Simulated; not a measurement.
**Changed inputs in constrained RPA: CuTe2 (1T sheet)**

Wanted: the sensitivity and cost of U and J for CuTe2 (1T sheet).

Program: an electronic-structure code. Level of theory: constrained RPA on PBE, plane waves, PAW. Results are calculated unless marked as measured.

## Step 1: Set-up

The cell holds 3 atoms: 1 Cu and 2 Te. Its edges and angles: a = 3.614 Å, b = 3.614 Å, c = 30.324 Å, α = 90.0°, β = 90.0°, γ = 120.0°. Vacuum lies along c.

Coordinates:

```cif
data_structure
_symmetry_space_group_name_H-M 'P 1'
_symmetry_Int_Tables_number 1
_cell_length_a 3.6138
_cell_length_b 3.6138
_cell_length_c 30.3237
_cell_angle_alpha 90.000
_cell_angle_beta 90.000
_cell_angle_gamma 120.000
_cell_volume 342.96
loop_
_atom_site_label
_atom_site_type_symbol
_atom_site_fract_x
_atom_site_fract_y
_atom_site_fract_z
_atom_site_occupancy
Cu1 Cu 0.00000 0.00000 0.31760 1
Te2 Te 0.33333 0.66667 0.37237 1
Te3 Te 0.66667 0.33333 0.26284 1
```

The structure was relaxed with PBE. The structure was generated from a model, not taken from a measurement. The runs that relaxed it are not among those shown. The program's search for lower electronic states was switched off, so nothing shows that the state found is the lowest. Spin-orbit coupling is left out unless a step names it. The default PAW set here is soft_2. Its files were made with PBE. The Coulomb interaction is cut off across the vacuum.

## Step 2: Base: Cu d + anion p, bands v10 to c1, 6×6×1 mesh, medium accuracy

Constrained RPA screens the interaction with every transition except those inside the target bands, which a later many-body model would treat itself.

File input.yaml:

```yaml
crystal:
  lattice:
    - [0.0, 2.55536536, 2.55536536]
    - [2.55536536, -2.55536536, 0.0]
    - [17.50741215, 17.50741215, -17.50741215]
  atoms:
    - { symbol: Cu, position: [0.0, 0.0, 0.3176038264] }
    - { symbol: Te, position: [0.3333333333, 0.6666666667, 0.3723709667] }
    - { symbol: Te, position: [0.6666666667, 0.3333333333, 0.2628366861] }
  periodic: [true, true, false]
kpoints:
  mp_grid: { grid: [6, 6, 1] }
hamiltonian:
  xc: pbe
scf:
  occupations: { method: gaussian, width: 0.08 }
  n_extra_bands: 19
  max_iter: 150
  lower_state_search: "off"
output:
  crpa:
    kmesh: [6, 6, 1]
    target_bands: [v10, c1]
    projections: [{ species: Cu, l: d, shell: 3 }, { species: Te, l: p, shell: 5 }]
  local_orbitals:
    kmesh: [12, 12, 1]
    orbitals: [{ species: Cu, l: d, shell: 3 }, { species: Te, l: p, shell: 5 }]
    window: { bands: [v10, c1] }
    seedname: lo
```

Started as:

```bash
$ dft run input.yaml --threads 4 --pin off --max-ram 14745MiB --backend cpu --events-out ev --progress --plain --runs-dir out
```

Numbers of over 12 decimals in the logs are rounded to 6 here.

What it wrote:

```text
scf.n_extra_bands = 19 over 26 filled bands (N_el = 51.0): the run solves 45 bands
Engine: dft, aarch64-unknown-linux-gnu
Pseudopotentials: kind: paw
Pseudopotential: Cu, paw, valence charge 19, recommended cutoff 420 eV (normal), Cu.paw
Pseudopotential: Te, paw, valence charge 16, recommended cutoff 420 eV (normal), Te.paw
Functional definition: PBE
  parameter kappa = 0.804
  parameter beta = 0.066725
  exchange = pbe_x(kappa = kappa, mu = beta*pi^2/3)
  correlation = pbe_c(beta = beta)
Crystal: 3 atoms, lattice volume = 342.965 Å³
Basis set: ecut = 420 eV, 6569 PW (Γ)
Bands: 45, of which v1, the nominal top of the filled ones, is band 26 counted from 1 (25 counted from 0)
Symmetry: 12 space group operations
Space group: P-3m1 (ITA 164), of the structure as read, at distance tolerance 7.0e-5 Å
k-points: 7 of 36
Non-local potential: Cu, projectors of the file, l = 0: 3, l = 1: 2, l = 2: 3, l = 3: 1
Non-local potential: Te, projectors of the file, l = 0: 2, l = 1: 2, l = 2: 2, l = 3: 2
PAW form: soft (Blöchl's): semilocal exchange-correlation on the pseudo side does not see the compensation charge
PAW one-centre angular grid: Cu, 590 points (default); XC on 64 Gauss nodes
PAW one-centre angular grid: Te, 590 points (default); XC on 64 Gauss nodes
Initial density: superposition of atomic densities (neutral atoms: chi_scale 0, normalization atom), corrected by the library's trained network
Initial wavefunctions: pseudopotential atomic-orbital guess
Functional: x = pbe(κ = 0.804, μ = 0.219515), c = pbe(β = 0.066725)
SCF iter   1: F=—  HF=-20584.567073 eV  |F-HF|=—  |Δ(HF+E_count)|=         —  Δρ=2.05e-3  dr2=1.74e-2  ethr=1.77e-3  ⟨swp⟩=12.4  Hψ=2172  notcnv=0  defer=56
preconditioner: auto → LDOS  [insulator: Δε(μ)=0.131 eV  Ē_g=12.161 eV  σ=0.080 eV  W_gap=0.68  n_scr=18 (ndim 8)  ℏωp=9.6 eV  f_vac=0.754  D(μ)=3.10/eV (n_scr^D=12)  ε∞_Penn≈1.6  β→1.0]
SCF iter   2: F=—  HF=-20584.559678 eV  |F-HF|=—  |Δ(HF+E_count)|=   7.39e-3  Δρ=7.48e-4  dr2=2.06e-3  ethr=3.41e-5  ⟨swp⟩=3.1  Hψ=656  notcnv=0  defer=96
SCF iter   3: F=—  HF=-20584.559682 eV  |F-HF|=—  |Δ(HF+E_count)|=   4.73e-6  Δρ=1.54e-4  dr2=1.20e-4  ethr=4.04e-6  ⟨swp⟩=3.0  Hψ=365  notcnv=0  defer=96
SCF iter   4: F=—  HF=-20584.559737 eV  |F-HF|=—  |Δ(HF+E_count)|=   5.40e-5  Δρ=1.48e-4  dr2=5.89e-5  ethr=2.35e-7  ⟨swp⟩=3.9  Hψ=493  notcnv=0  defer=96
SCF iter   5: F=—  HF=-20584.559726 eV  |F-HF|=—  |Δ(HF+E_count)|=   1.10e-5  Δρ=4.47e-5  dr2=6.35e-6  ethr=1.15e-7  ⟨swp⟩=3.1  Hψ=495  notcnv=0  defer=96
SCF iter   6: F=—  HF=-20584.559738 eV  |F-HF|=—  |Δ(HF+E_count)|=   1.20e-5  Δρ=2.78e-5  dr2=2.24e-6  ethr=1.25e-8  ⟨swp⟩=2.9  Hψ=473  notcnv=0  defer=96
[...]
Free energy (F): -20584.559740 eV
Harris-Foulkes:  -20584.559740 eV  (|F-HF|=5.97e-8)
Internal energy: -20584.549927 eV  (E = F + TS)
E sigma→0 (E₀):  -20584.554834 eV
Entropy (-TS):   -0.009812 eV (-3.271 meV/atom)
Fermi energy:    -4.950938 eV
--- Per-component energies (eV) ---
  E_band       = -1737.128573
  E_kinetic    = 659.023137
  E_local      = -131580.398497  (includes V_loc(G=0)·N_el)
  E_nonlocal   = -231.066081
  E_hartree    = 65474.207654
  E_xc         = -336.907831
  E_vxc        = -322.163821  (∫ρ·V_xc dr)
  E_paw        = -10987.120633  (= ΣΔE_a)
  E_vpaw       = -1210.962258  (= ΣTr[D̂ρ^β])
  E_aug_tail   = -0.000087  (compensation charges beyond the density's cutoff)
  E_ewald      = 56417.712409
  E_smearing   = -0.009812  (= −TS)
  E_closure    = 0.000000  (closes the sum)
  Σ components = -20584.559740   (vs F -20584.559740, Δ=0.00e0)
--- Band table (eV; the first three rows and the last of 7) ---
  k-point 0: bands = [... 22 lower, -6.5704, -3.5038, -3.5038, -2.9523, -2.9523, -1.0597, -0.4163, 0.4232, ... 15 higher]
  k-point 1: bands = [... 22 lower, -6.1824, -5.5514, -4.6972, -4.2488, -3.2354, -0.5689, -0.0645, 0.5225, ... 15 higher]
  k-point 2: bands = [... 22 lower, -7.4729, -6.8770, -5.3296, -5.0633, -3.7443, -1.4113, 0.2217, 0.6140, ... 15 higher]
  k-point 6: bands = [... 22 lower, -7.8216, -7.2763, -7.2763, -5.2264, -5.2264, -1.6003, 0.8294, 0.8294, ... 15 higher]
  the weakly bound empty levels are not read free of the cell's end (no_gap_told)
--- cRPA (band scheme, projected local orbitals): target bands 17..27 (1-based), 11 Wannier function(s), 6×6×1 mesh, 54 bands' worth read of 59 solved, ecut_chi 136.0 eV, v(q+G=0) probe_charge, pair densities all_electron ---
  bands read: the sum over 54 bands ends inside a degenerate multiplet in 2 slots, whose members it reads at an even weight; the widest, k=14: bands 54 to 55 (counted from 1) at 1/2 each
  χ-basis size per q: N_G = 1212..1266
  window electrons = 19.0000, filled by tetrahedron_uncorrected; constrained ε̄⁻¹(q = 0, 0) head = 0.707371; min gauge Gram eig = 0.5789
  Kanamori averages over each shell's own Wannier functions (sites counted from 0, functions from 1):
  Each shell's averages of U are screened by what lies outside the whole window alone: parameters of one model of all the shells.
    Site 0, 3D, 5 of 5 d orbitals (Wannier functions 1, 2, 3, 4, 5; wannier90's mr 1, 2, 3, 4, 5):
      screened: U = 8.5614 eV, U' = 7.0216 eV, J = 0.7693 eV
      screened, to within: U = 3.5e-2 eV, U' = 3.5e-2 eV, J = 1.7e-3 eV
      bare: V = 26.9964 eV, V' = 25.1311 eV, J = 0.9306 eV
    Site 1, 5P, 3 of 3 p orbitals (Wannier functions 6, 7, 8; wannier90's mr 1, 2, 3):
      screened: U = 4.3696 eV, U' = 3.6233 eV, J = 0.3150 eV
      screened, to within: U = 1.4e-2 eV, U' = 1.4e-2 eV, J = 1.5e-3 eV
      bare: V = 9.6202 eV, V' = 8.3887 eV, J = 0.5096 eV
    Site 2, 5P, 3 of 3 p orbitals (Wannier functions 9, 10, 11; wannier90's mr 1, 2, 3):
      screened: U = 4.3696 eV, U' = 3.6233 eV, J = 0.3150 eV
      screened, to within: U = 1.4e-2 eV, U' = 1.4e-2 eV, J = 1.5e-3 eV
      bare: V = 9.6202 eV, V' = 8.3887 eV, J = 0.5096 eV
  Hermiticity witness max|P − P†| over intra, direct and exchange elements: 1.78e-14 eV (screened), 8.89e-16 eV (bare)
  Reality witness max|Im| over intra, direct and exchange elements: 2.69e-12 eV (screened), 3.33e-12 eV (bare)
[key lines of the parts left out:]
SCF converged after 8 iterations
```

Wall time 18 min (4 threads of Arm Neoverse V1, shared host); peak memory 2.4 GiB.

Reading the cycles: dr2 is the Hartree energy of the density residual (eV), the measure of convergence; HF is the Harris–Foulkes estimate of the energy, which meets the free energy F at convergence.

Numbers from this step:

| Property | Result |
| --- | --- |
| U | 8.561 eV |
| U prime (inter-orbital) | 7.022 eV |
| J | 0.7693 eV |
| bare V | 27.00 eV |
| bare J | 0.9306 eV |
| stated bound on U | 0.03471 eV |
| U over bare V | 0.3171 |
| electrons in the window | 19 |
| head of the constrained inverse dielectric matrix | 0.7074 |
| least eigenvalue of the projection's overlap | 0.5789 |
| target functions | 11 |
| bands in the sums | 54 |
| r.m.s. miss of the model bands | 6.77e-4 eV |
| width of the target bands | 7.736 eV |
| weight of the projected orbitals in the window | 0.9480 |

On the Cu d shell, screening brings the on-site interaction from 27.0 eV down to U = 8.56 eV.

## Step 3: Changed: 3×3×1 mesh

input.yaml, the sections that differ from step 2:

```yaml
output:
  crpa:
    kmesh: [3, 3, 1]
    target_bands: [v10, c1]
    projections: [{ species: Cu, l: d, shell: 3 }, { species: Te, l: p, shell: 5 }]
# crystal, kpoints, hamiltonian, scf: as in step 2
```

What it wrote:

```text
[...]
Crystal: 3 atoms, lattice volume = 342.965 Å³
Basis set: ecut = 420 eV, 6569 PW (Γ)
Bands: 45, of which v1, the nominal top of the filled ones, is band 26 counted from 1 (25 counted from 0)
Symmetry: 12 space group operations
[...]
k-points: 7 of 36
[...]
SCF iter   1: F=—  HF=-20584.567073 eV  |F-HF|=—  |Δ(HF+E_count)|=         —  Δρ=2.05e-3  dr2=1.74e-2  ethr=1.77e-3  ⟨swp⟩=12.4  Hψ=2172  notcnv=0  defer=56
[...]
SCF iter   8: F=-20584.559740 eV  HF=-20584.559740 eV  |F-HF|=5.97e-8  |Δ(HF+E_count)|=   4.61e-7  Δρ=4.78e-6  dr2=5.39e-8  ethr=1.96e-10  ⟨swp⟩=20.9  Hψ=2371  notcnv=0
SCF 1 converged in 8 iterations: F = -20584.559740 eV  dr2 = 5.39e-8
[...]
NSCF: frozen V_eff on 3 k-points
[...]
cRPA screening: q 1/9
cRPA screening: q 2/9
cRPA screening: q 6/9 (q-point 5)
cRPA screening: q 8/9 (q-point 6)
SCF converged after 8 iterations
[...]
k-point 2: bands = [... 22 lower, -7.4729, -6.8770, -5.3296, -5.0633, -3.7443, -1.4113, 0.2217, 0.6140, ... 15 higher]
  k-point 6: bands = [... 22 lower, -7.8216, -7.2763, -7.2763, -5.2264, -5.2264, -1.6003, 0.8294, 0.8294, ... 15 higher]
  the weakly bound empty levels are not read free of the cell's end (no_gap_told)
[...]
χ-basis size per q: N_G = 1212..1251
[...]
screened: U = 8.1362 eV, U' = 6.5958 eV, J = 0.7689 eV
      screened, to within: U = 1.5e-2 eV, U' = 1.5e-2 eV, J = 1.5e-3 eV
      bare: V = 27.0143 eV, V' = 25.1488 eV, J = 0.9305 eV
    Site 1, 5P, 3 of 3 p orbitals (Wannier functions 6, 7, 8; wannier90's mr 1, 2, 3):
      screened: U = 4.1516 eV, U' = 3.3752 eV, J = 0.3245 eV
      screened, to within: U = 7.9e-3 eV, U' = 7.9e-3 eV, J = 7.3e-4 eV
      bare: V = 9.9067 eV, V' = 8.6390 eV, J = 0.5215 eV
    Site 2, 5P, 3 of 3 p orbitals (Wannier functions 9, 10, 11; wannier90's mr 1, 2, 3):
      screened: U = 4.1516 eV, U' = 3.3752 eV, J = 0.3245 eV
      screened, to within: U = 7.9e-3 eV, U' = 7.9e-3 eV, J = 7.3e-4 eV
      bare: V = 9.9067 eV, V' = 8.6390 eV, J = 0.5215 eV
[...]
[key lines of the parts left out:]
Free energy (F): -20584.559740 eV
Fermi energy:    -4.950938 eV
```

Wall time 2.9 min (4 threads); peak memory 2.3 GiB.

Numbers from this step:

```yaml
u: 8.136 eV
u_prime_inter_orbital: 6.596 eV
j: 0.7689 eV
bare_v: 27.01 eV
bare_j: 0.9305 eV
stated_bound_on_u: 0.01450 eV
u_over_bare_v: 0.3012
electrons_in_the_window: 19.00
head_of_the_constrained_inverse_dielectric_matrix: 0.5913
least_eigenvalue_of_the_projection_s_overlap: 0.6190
target_functions: 11
bands_in_the_sums: 54
width_of_the_target_bands: 7.736 eV
weight_of_the_projected_orbitals_in_the_window: 0.9480
```

On the Cu d shell, screening brings the on-site interaction from 27.0 eV down to U = 8.14 eV.

## Step 4: Changed: sums over states

input.yaml: that of step 3 with these lines changed.

```diff
@@ -21,4 +21,7 @@
   crpa:
-    kmesh: [3, 3, 1]
+    kmesh: [6, 6, 1]
     target_bands: [v10, c1]
     projections: [{ species: Cu, l: d, shell: 3 }, { species: Te, l: p, shell: 5 }]
+    accuracy: sum_over_states
+    n_empty_bands: 26
+    ecut_chi: 136
```

What it wrote:

```text
[...]
Crystal: 3 atoms, lattice volume = 342.965 Å³
Basis set: ecut = 420 eV, 6569 PW (Γ)
Bands: 45, of which v1, the nominal top of the filled ones, is band 26 counted from 1 (25 counted from 0)
Symmetry: 12 space group operations
[...]
k-points: 7 of 36
[...]
screened: U = 10.4515 eV, U' = 8.8261 eV, J = 0.8097 eV
      bare: V = 26.9964 eV, V' = 25.1311 eV, J = 0.9306 eV
    Site 1, 5P, 3 of 3 p orbitals (Wannier functions 6, 7, 8; wannier90's mr 1, 2, 3):
      screened: U = 4.6870 eV, U' = 3.7564 eV, J = 0.3891 eV
      bare: V = 9.6202 eV, V' = 8.3887 eV, J = 0.5096 eV
    Site 2, 5P, 3 of 3 p orbitals (Wannier functions 9, 10, 11; wannier90's mr 1, 2, 3):
      screened: U = 4.6870 eV, U' = 3.7564 eV, J = 0.3891 eV
      bare: V = 9.6202 eV, V' = 8.3887 eV, J = 0.5096 eV
[...]
[key lines of the parts left out:]
SCF converged after 8 iterations
Free energy (F): -20584.559740 eV
Fermi energy:    -4.950938 eV
```

It took 68 s on 4 threads; peak memory 1.1 GiB.

This variant gives U = 10.45 eV against 8.56 eV. It is a finite sum over empty states with no bound on its error and stays out of the table below.

## Step 5: Changed: accuracy low

input.yaml: that of step 4 with these lines changed.

```diff
@@ -24,4 +24,2 @@
     projections: [{ species: Cu, l: d, shell: 3 }, { species: Te, l: p, shell: 5 }]
-    accuracy: sum_over_states
-    n_empty_bands: 26
-    ecut_chi: 136
+    accuracy: low
```

What it wrote:

```text
[...]
Crystal: 3 atoms, lattice volume = 342.965 Å³
Basis set: ecut = 420 eV, 6569 PW (Γ)
Bands: 45, of which v1, the nominal top of the filled ones, is band 26 counted from 1 (25 counted from 0)
Symmetry: 12 space group operations
[...]
k-points: 7 of 36
[...]
screened: U = 4.3708 eV, U' = 3.6245 eV, J = 0.3150 eV
      screened, to within: U = 1.1e-1 eV, U' = 1.1e-1 eV, J = 6.5e-3 eV
      bare: V = 9.6202 eV, V' = 8.3887 eV, J = 0.5096 eV
    Site 2, 5P, 3 of 3 p orbitals (Wannier functions 9, 10, 11; wannier90's mr 1, 2, 3):
      screened: U = 4.3708 eV, U' = 3.6245 eV, J = 0.3150 eV
      screened, to within: U = 1.1e-1 eV, U' = 1.1e-1 eV, J = 6.5e-3 eV
      bare: V = 9.6202 eV, V' = 8.3887 eV, J = 0.5096 eV
[...]
[key lines of the parts left out:]
SCF converged after 8 iterations
Free energy (F): -20584.559740 eV
Fermi energy:    -4.950938 eV
```

Wall time 16 min (4 threads); peak memory 2.3 GiB; 63 min of CPU time.

This step gave:

* U: 8.561 eV
* U prime (inter-orbital): 7.021 eV
* J: 0.7692 eV
* bare V: 27.00 eV
* bare J: 0.9306 eV
* stated bound on U: 0.1664 eV
* U over bare V: 0.3171
* electrons in the window: 19
* head of the constrained inverse dielectric matrix: 0.7073
* least eigenvalue of the projection's overlap: 0.5789
* target functions: 11
* bands in the sums: 54
* width of the target bands: 7.736 eV
* weight of the projected orbitals in the window: 0.9480

On the Cu d shell, screening brings the on-site interaction from 27.0 eV down to U = 8.56 eV.

(Part 1 of 2 ends here.)

[Paths, hosts, dates, memory and timing lines, banners, echoed tables and standing remarks are left out of the program output.]

[Logs are printed without paths, hosts, clocks, repeated set-up lines and the standing remarks that a program may print on its own settings, such as how far it seeks lower states.]

[Runs of the session that timed out or met a known fault of the program may be left out.]

[Hosts, paths, dates, database ids (printed as entryN), source tags and the programs' standing remarks are cut or masked in the printed files.]
